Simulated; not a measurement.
**Changed inputs in constrained RPA: TiCl3 (honeycomb trihalide sheet)**

What does U in TiCl3 (honeycomb trihalide sheet) depend on besides the window?

Calculated with an electronic-structure code; constrained RPA on PBE, plane waves, PAW.

## Step 1: The structure

The cell holds 8 atoms: 2 Ti and 6 Cl. Cell: a = 6.031 Å, b = 6.031 Å, c = 29.299 Å, α = 90.0°, β = 90.0°, γ = 120.0°. Vacuum lies along c.

The structure was relaxed with PBE. The structure was generated from a model, not taken from a measurement. The runs that relaxed it are not among those shown. The program's search for lower electronic states was switched off, so nothing shows that the state found is the lowest. The default PAW set here is soft_2. Its files were made with PBE. The Coulomb interaction is cut off across the vacuum.

## Step 2: Base: Ti t2g, bands v1 to c5, 6×6×1 mesh, medium accuracy

Constrained RPA screens the interaction with every transition except those inside the target bands, which a later many-body model would treat itself.

input.yaml reads:

```yaml
crystal:
  lattice:
    - [4.92427176, -2.46213588, 2.46213588]
    - [-2.46213588, -2.46213588, -4.92427176]
    - [16.91590101, 16.91590101, -16.91590101]
  atoms:
    - { symbol: Ti, position: [0.3333333333, 0.6666666667, 0.3199677807] }
    - { symbol: Ti, position: [0.6666666667, 0.3333333333, 0.3199677807] }
    - { symbol: Cl, position: [0.3491066203, 0.0, 0.3682634666] }
    - { symbol: Cl, position: [0.0, 0.3491066203, 0.3682634666] }
    - { symbol: Cl, position: [0.6508933797, 0.6508933797, 0.3682634666] }
    - { symbol: Cl, position: [0.6508933797, 0.0, 0.2716720948] }
    - { symbol: Cl, position: [0.0, 0.6508933797, 0.2716720948] }
    - { symbol: Cl, position: [0.3491066203, 0.3491066203, 0.2716720948] }
  periodic: [true, true, false]
kpoints:
  mp_grid: { grid: [6, 6, 1] }
hamiltonian:
  xc: pbe
scf:
  occupations: { method: gaussian, width: 0.08 }
  n_extra_bands: 24
  max_iter: 150
  lower_state_search: "off"
output:
  crpa:
    kmesh: [6, 6, 1]
    target_bands: [v1, c5]
    projections: [{ species: Ti, l: d, shell: 3, orbitals: [dxz, dyz, dxy] }]
  local_orbitals:
    kmesh: [12, 12, 1]
    orbitals: [{ species: Ti, l: d, shell: 3, orbitals: [dxz, dyz, dxy] }]
    window: { bands: [v1, c5] }
    seedname: lo
```

Started as:

```sh
$ dft run input.yaml --threads 4 --pin off --max-ram 14745MiB --backend cpu --events-out ev --progress --plain --runs-dir out
```

Numbers of over 12 decimals in the logs are rounded to 6 here.

The program printed:

```text
scf.n_extra_bands = 24 over 33 filled bands (N_el = 66.0): the run solves 57 bands
Engine: dft, aarch64-unknown-linux-gnu
Pseudopotentials: kind: paw
Pseudopotential: Ti, paw, valence charge 12, recommended cutoff 420 eV (normal), Ti.paw
Pseudopotential: Cl, paw, valence charge 7, recommended cutoff 420 eV (normal), Cl.paw
Functional definition: PBE
  parameter kappa = 0.804
  parameter beta = 0.066725
  exchange = pbe_x(kappa = kappa, mu = beta*pi^2/3)
  correlation = pbe_c(beta = beta)
Crystal: 8 atoms, lattice volume = 922.915 Å³
Basis set: ecut = 420 eV, 17959 PW (Γ)
Bands: 57, of which v1, the nominal top of the filled ones, is band 33 counted from 1 (32 counted from 0)
Symmetry: 12 space group operations
Space group: P-31m (ITA 162), of the structure as read, at distance tolerance 9.7e-5 Å
k-points: 7 of 36
Non-local potential: Ti, projectors of the file, l = 0: 3, l = 1: 2, l = 2: 3, l = 3: 1
Non-local potential: Cl, projectors of the file, l = 0: 2, l = 1: 2, l = 2: 2
PAW form: soft (Blöchl's): semilocal exchange-correlation on the pseudo side does not see the compensation charge
PAW one-centre angular grid: Ti, 590 points (default); XC on 64 Gauss nodes
PAW one-centre angular grid: Cl, 110 points (default); XC on 64 Gauss nodes
Initial density: superposition of atomic densities (neutral atoms: chi_scale 0, normalization atom), corrected by the library's trained network
Initial wavefunctions: pseudopotential atomic-orbital guess
Functional: x = pbe(κ = 0.804, μ = 0.219515), c = pbe(β = 0.066725)
SCF iter   1: F=—  HF=-11488.854670 eV  |F-HF|=—  |Δ(HF+E_count)|=         —  Δρ=1.12e-3  dr2=7.71e-3  ethr=1.77e-3  ⟨swp⟩=11.3  Hψ=2669  notcnv=0  defer=39
preconditioner: auto → LDOS  [metal: Δε(μ)=0.038 eV  Ē_g=11.621 eV  σ=0.080 eV  W_gap=0.26  n_scr=82 (ndim 8)  ℏωp=8.6 eV  f_vac=0.777  D(μ)=15.04/eV (n_scr^D=82)  β→1.0]
SCF iter   2: F=—  HF=-11488.855968 eV  |F-HF|=—  |Δ(HF+E_count)|=   1.30e-3  Δρ=4.95e-4  dr2=2.34e-3  ethr=1.17e-5  ⟨swp⟩=3.0  Hψ=806  notcnv=0  defer=104
SCF iter   3: F=—  HF=-11488.855674 eV  |F-HF|=—  |Δ(HF+E_count)|=   2.93e-4  Δρ=2.64e-4  dr2=8.98e-4  ethr=3.54e-6  ⟨swp⟩=2.6  Hψ=531  notcnv=0  defer=104
SCF iter   4: F=—  HF=-11488.855640 eV  |F-HF|=—  |Δ(HF+E_count)|=   3.38e-5  Δρ=1.65e-4  dr2=4.08e-4  ethr=1.36e-6  ⟨swp⟩=3.0  Hψ=455  notcnv=0  defer=104
SCF iter   5: F=—  HF=-11488.855642 eV  |F-HF|=—  |Δ(HF+E_count)|=   1.59e-6  Δρ=8.07e-5  dr2=9.20e-5  ethr=6.19e-7  ⟨swp⟩=2.6  Hψ=434  notcnv=0  defer=104
SCF iter   6: F=—  HF=-11488.855643 eV  |F-HF|=—  |Δ(HF+E_count)|=   8.18e-7  Δρ=2.58e-5  dr2=8.44e-6  ethr=1.39e-7  ⟨swp⟩=3.0  Hψ=587  notcnv=0  defer=104
[...]
cRPA screening: q 18/36 (q-point 10)
cRPA screening: q 22/36 (q-point 11)
cRPA screening: q 26/36 (q-point 12)
cRPA screening: q 28/36 (q-point 15)
cRPA screening: q 30/36 (q-point 16)
cRPA screening: q 34/36 (q-point 17)
cRPA screening: q 36/36 (q-point 22)
SCF converged after 8 iterations
Free energy (F): -11488.855649 eV
Harris-Foulkes:  -11488.855649 eV  (|F-HF|=5.36e-8)
Internal energy: -11488.807842 eV  (E = F + TS)
E sigma→0 (E₀):  -11488.831745 eV
Entropy (-TS):   -0.047807 eV (-5.976 meV/atom)
Fermi energy:    -4.989994 eV
--- Per-component energies (eV) ---
  E_band       = -1334.896046
  E_kinetic    = 1506.606292
  E_local      = -77785.598267  (includes V_loc(G=0)·N_el)
  E_nonlocal   = 186.037582
  E_hartree    = 38025.812497
  E_xc         = -836.216392
  E_vxc        = -974.061386  (∫ρ·V_xc dr)
  E_paw        = -6048.954777  (= ΣΔE_a)
  E_vpaw       = -319.499535  (= ΣTr[D̂ρ^β])
  E_aug_tail   = 0.000790  (compensation charges beyond the density's cutoff)
  E_ewald      = 33463.504433
  E_smearing   = -0.047807  (= −TS)
  E_closure    = 0.000000  (closes the sum)
  Σ components = -11488.855649   (vs F -11488.855649, Δ=0.00e0)
--- Band table (eV; the first three rows and the last of 7) ---
  k-point 0: bands = [... 29 lower, -8.2301, -7.8993, -7.8993, -4.8017, -4.8017, -4.6990, -4.5846, -4.4672, ... 20 higher]
  k-point 1: bands = [... 29 lower, -8.2418, -8.2135, -7.9753, -4.8753, -4.7767, -4.7732, -4.4939, -4.4744, ... 20 higher]
  k-point 2: bands = [... 29 lower, -8.3331, -8.2401, -8.0446, -4.9981, -4.9603, -4.7257, -4.5600, -4.3516, ... 20 higher]
  k-point 6: bands = [... 29 lower, -8.4792, -8.2165, -8.2165, -5.0707, -5.0707, -4.8677, -4.5629, -4.2520, ... 20 higher]
  the weakly bound empty levels are not read free of the cell's end (no_gap_told)
--- cRPA (band scheme, projected local orbitals): target bands 33..38 (1-based), 6 Wannier function(s), 6×6×1 mesh, 76 bands' worth read of 81 solved, ecut_chi 136.0 eV, v(q+G=0) probe_charge, pair densities all_electron ---
  bands read: the sum over 76 bands ends inside a degenerate multiplet in 2 slots, whose members it reads at an even weight; the widest, k=14: bands 76 to 77 (counted from 1) at 1/2 each
  χ-basis size per q: N_G = 3319..3332
  window electrons = 2.0000, filled by tetrahedron_uncorrected; constrained ε̄⁻¹(q = 0, 0) head = 0.771468; min gauge Gram eig = 0.7824
  Kanamori averages over each shell's own Wannier functions (sites counted from 0, functions from 1):
  Each shell's averages of U are screened by what lies outside the whole window alone: parameters of one model of all the shells.
    Site 0, 3D, 3 of 5 d orbitals (Wannier functions 1, 2, 3; wannier90's mr 2, 3, 5):
      screened: U = 4.8045 eV, U' = 3.9768 eV, J = 0.3947 eV
      screened, to within: U = 1.7e-2 eV, U' = 1.7e-2 eV, J = 6.2e-4 eV
      bare: V = 14.8911 eV, V' = 13.8020 eV, J = 0.5260 eV
    Site 1, 3D, 3 of 5 d orbitals (Wannier functions 4, 5, 6; wannier90's mr 2, 3, 5):
      screened: U = 4.8045 eV, U' = 3.9768 eV, J = 0.3947 eV
      screened, to within: U = 1.7e-2 eV, U' = 1.7e-2 eV, J = 6.2e-4 eV
      bare: V = 14.8911 eV, V' = 13.8020 eV, J = 0.5260 eV
  Hermiticity witness max|P − P†| over intra, direct and exchange elements: 1.60e-14 eV (screened), 4.01e-17 eV (bare)
  Reality witness max|Im| over intra, direct and exchange elements: 1.90e-16 eV (screened), 3.87e-16 eV (bare)
```

Elapsed: 22 min, on 4 threads of Arm Neoverse V2, shared host; peak memory 5.6 GiB.

This step gave:

```yaml
u: 4.804 eV
u_prime_inter_orbital: 3.977 eV
j: 0.3947 eV
bare_v: 14.89 eV
bare_j: 0.5260 eV
stated_bound_on_u: 0.01656 eV
u_over_bare_v: 0.3226
electrons_in_the_window: 2.000
head_of_the_constrained_inverse_dielectric_matrix: 0.7715
least_eigenvalue_of_the_projection_s_overlap: 0.7824
target_functions: 6
bands_in_the_sums: 76
r_m_s_miss_of_the_model_bands: 2.05e-6 eV
width_of_the_target_bands: 0.8672 eV
weight_of_the_projected_orbitals_in_the_window: 0.8717
```

On the Ti t2g shell, screening brings the on-site interaction from 14.9 eV down to U = 4.80 eV.

## Step 3: Changed: 3×3×1 mesh

Changes to input.yaml since step 2:

```diff
@@ -26,9 +26,4 @@
   crpa:
-    kmesh: [6, 6, 1]
+    kmesh: [3, 3, 1]
     target_bands: [v1, c5]
     projections: [{ species: Ti, l: d, shell: 3, orbitals: [dxz, dyz, dxy] }]
-  local_orbitals:
-    kmesh: [12, 12, 1]
-    orbitals: [{ species: Ti, l: d, shell: 3, orbitals: [dxz, dyz, dxy] }]
-    window: { bands: [v1, c5] }
-    seedname: lo
```

The program printed:

```text
[...]
Crystal: 8 atoms, lattice volume = 922.915 Å³
Basis set: ecut = 420 eV, 17959 PW (Γ)
Bands: 57, of which v1, the nominal top of the filled ones, is band 33 counted from 1 (32 counted from 0)
[... 1 set-up line as in the run before ...]
[...]
k-points: 7 of 36
[...]
SCF iter   1: F=—  HF=-11488.854670 eV  |F-HF|=—  |Δ(HF+E_count)|=         —  Δρ=1.12e-3  dr2=7.71e-3  ethr=1.77e-3  ⟨swp⟩=11.3  Hψ=2669  notcnv=0  defer=39
[...]
SCF iter   8: F=-11488.855649 eV  HF=-11488.855649 eV  |F-HF|=5.36e-8  |Δ(HF+E_count)|=   9.53e-7  Δρ=1.91e-6  dr2=3.52e-8  ethr=1.52e-10  ⟨swp⟩=25.7  Hψ=2981  notcnv=0
SCF 1 converged in 8 iterations: F = -11488.855649 eV  dr2 = 3.52e-8
[...]
NSCF: frozen V_eff on 3 k-points
[...]
cRPA screening: q 1/9
cRPA screening: q 2/9
cRPA screening: q 6/9 (q-point 5)
cRPA screening: q 8/9 (q-point 6)
SCF converged after 8 iterations
[...]
k-point 1: bands = [... 29 lower, -8.2418, -8.2135, -7.9753, -4.8753, -4.7767, -4.7732, -4.4939, -4.4744, ... 20 higher]
  k-point 2: bands = [... 29 lower, -8.3331, -8.2401, -8.0446, -4.9981, -4.9603, -4.7257, -4.5600, -4.3516, ... 20 higher]
  k-point 6: bands = [... 29 lower, -8.4792, -8.2165, -8.2165, -5.0707, -5.0707, -4.8677, -4.5629, -4.2520, ... 20 higher]
  the weakly bound empty levels are not read free of the cell's end (no_gap_told)
[...]
χ-basis size per q: N_G = 3319..3332
[...]
Site 0, 3D, 3 of 5 d orbitals (Wannier functions 1, 2, 3; wannier90's mr 2, 3, 5):
      screened: U = 4.7960 eV, U' = 3.9682 eV, J = 0.3947 eV
      screened, to within: U = 1.9e-2 eV, U' = 1.9e-2 eV, J = 7.1e-4 eV
      bare: V = 14.9116 eV, V' = 13.8224 eV, J = 0.5261 eV
    Site 1, 3D, 3 of 5 d orbitals (Wannier functions 4, 5, 6; wannier90's mr 2, 3, 5):
      screened: U = 4.7960 eV, U' = 3.9682 eV, J = 0.3947 eV
      screened, to within: U = 1.9e-2 eV, U' = 1.9e-2 eV, J = 7.1e-4 eV
      bare: V = 14.9116 eV, V' = 13.8224 eV, J = 0.5261 eV
[...]
[key lines of the parts left out:]
Free energy (F): -11488.855649 eV
Fermi energy:    -4.989994 eV
```

Wall time 3.4 min (4 threads); peak memory 4.7 GiB; 13 min of CPU time.

This step gave:

```yaml
u: 4.796 eV
u_prime_inter_orbital: 3.968 eV
j: 0.3947 eV
bare_v: 14.91 eV
bare_j: 0.5261 eV
stated_bound_on_u: 0.01836 eV
u_over_bare_v: 0.3216
electrons_in_the_window: 2.000
head_of_the_constrained_inverse_dielectric_matrix: 0.7294
least_eigenvalue_of_the_projection_s_overlap: 0.7824
target_functions: 6
bands_in_the_sums: 76
width_of_the_target_bands: 0.8672 eV
weight_of_the_projected_orbitals_in_the_window: 0.8717
```

On the Ti t2g shell, screening brings the on-site interaction from 14.9 eV down to U = 4.80 eV.

## Step 4: Changed: sums without a band count

Changes to input.yaml since step 3:

```diff
@@ -26,4 +26,5 @@
   crpa:
-    kmesh: [3, 3, 1]
+    kmesh: [6, 6, 1]
     target_bands: [v1, c5]
     projections: [{ species: Ti, l: d, shell: 3, orbitals: [dxz, dyz, dxy] }]
+    accuracy: sum_over_states
```

The program printed:

```text
Error: 2 input errors — fix all and re-run
  1. invalid value for `output.crpa.n_empty_bands`: is left out, and the sums over bands alone (accuracy: sum_over_states under output.crpa) have no default for it, since their result follows it; type one, or take accuracy: low, medium or high under output.crpa
  2. invalid value for `output.crpa.ecut_chi`: is left out, and the sums over bands alone (accuracy: sum_over_states under output.crpa) have no default for it, since their result follows it; type one, or take accuracy: low, medium or high under output.crpa
```

Wall time 0.05 s (4 threads); peak memory 0.075 GiB.

The input was rejected at the start.

The program's message: “Error: 2 input errors — fix all and re-run”

The fault put into this input: sums without a band count.

## Step 5: Changed: strain +3%

The cell differs from the one that the last finished run ended in (a 6.031 → 6.212 Å, b 6.031 → 6.212 Å).

Changes to input.yaml since step 4:

```diff
@@ -2,4 +2,4 @@
   lattice:
-    - [4.92427176, -2.46213588, 2.46213588]
-    - [-2.46213588, -2.46213588, -4.92427176]
+    - [5.0719999128, -2.5359999564, 2.5359999564]
+    - [-2.5359999564, -2.5359999564, -5.0719999128]
     - [16.91590101, 16.91590101, -16.91590101]
@@ -29,2 +29,6 @@
     projections: [{ species: Ti, l: d, shell: 3, orbitals: [dxz, dyz, dxy] }]
-    accuracy: sum_over_states
+  local_orbitals:
+    kmesh: [12, 12, 1]
+    orbitals: [{ species: Ti, l: d, shell: 3, orbitals: [dxz, dyz, dxy] }]
+    window: { bands: [v1, c5] }
+    seedname: lo
```

The program printed:

```text
[...]
Crystal: 8 atoms, lattice volume = 979.120 Å³
Basis set: ecut = 420 eV, 19183 PW (Γ)
Bands: 57, of which v1, the nominal top of the filled ones, is band 33 counted from 1 (32 counted from 0)
[... 1 set-up line as in the run before ...]
[...]
k-points: 7 of 36
[...]
screened: U = 4.8388 eV, U' = 3.9917 eV, J = 0.4041 eV
      screened, to within: U = 1.7e-2 eV, U' = 1.7e-2 eV, J = 6.6e-4 eV
      bare: V = 15.1452 eV, V' = 14.0328 eV, J = 0.5396 eV
    Site 1, 3D, 3 of 5 d orbitals (Wannier functions 4, 5, 6; wannier90's mr 2, 3, 5):
      screened: U = 4.8388 eV, U' = 3.9917 eV, J = 0.4041 eV
      screened, to within: U = 1.7e-2 eV, U' = 1.7e-2 eV, J = 6.6e-4 eV
      bare: V = 15.1452 eV, V' = 14.0328 eV, J = 0.5396 eV
[...]
[key lines of the parts left out:]
SCF converged after 8 iterations
Free energy (F): -11488.731841 eV
Fermi energy:    -5.137327 eV
```

It took 23 min on 4 threads; peak memory 5.7 GiB.

Numbers from this step:

| Item | Value |
| --- | --- |
| U | 4.839 eV |
| U prime (inter-orbital) | 3.992 eV |
| J | 0.4041 eV |
| bare V | 15.15 eV |
| bare J | 0.5396 eV |
| stated bound on U | 0.01665 eV |
| U over bare V | 0.3195 |
| electrons in the window | 2.000 |
| head of the constrained inverse dielectric matrix | 0.7773 |
| least eigenvalue of the projection's overlap | 0.7934 |
| target functions | 6 |
| bands in the sums | 76 |
| r.m.s. miss of the model bands | 2.04e-6 eV |
| width of the target bands | 0.6889 eV |
| weight of the projected orbitals in the window | 0.8821 |

On the Ti t2g shell, screening brings the on-site interaction from 15.1 eV down to U = 4.84 eV.

## Step 6: Side by side

Times are wall times on 4 threads of Arm Neoverse V2, shared host, good to a factor of about two.

```tsv
run	bare V (eV)	U (eV)	J (eV)	bound on U (eV)	width (eV)	time
target window	14.89	4.804	0.395	0.0166	0.87	22 min
3×3×1 mesh	14.91	4.796	0.395	0.0184	0.87	3.4 min
strain +3%	15.15	4.839	0.404	0.0166	0.69	23 min
```

## Step 7: Results

| Property | Result |
| --- | --- |
| target window | U 4.80 eV, J 0.39 eV |
| 3×3×1 mesh | U 4.80 eV, J 0.39 eV |
| strain +3% | U 4.84 eV, J 0.40 eV |

In words: 3×3×1 mesh moves U by −0.01 eV (within the solver's bounds, for the mean over orbitals) at 0.15 times the time. Strain +3% moves U by +0.03 eV. The printed bound covers the solver alone, not the mesh, and no denser mesh than the base was run. The parent state is non-magnetic and the interaction static (zero frequency); U depends on the window and the orbitals, so it belongs to this model alone.

[Paths, hosts, dates, memory and timing lines, banners, echoed tables and standing remarks are left out of the program output.]

[Logs are printed without paths, hosts, clocks, repeated set-up lines and the standing remarks that a program may print on its own settings, such as how far it seeks lower states.]

[Runs of the session that timed out or met a known fault of the program may be left out.]

[Hosts, paths, dates, database ids (printed as entryN), source tags and the programs' standing remarks are cut or masked in the printed files.]
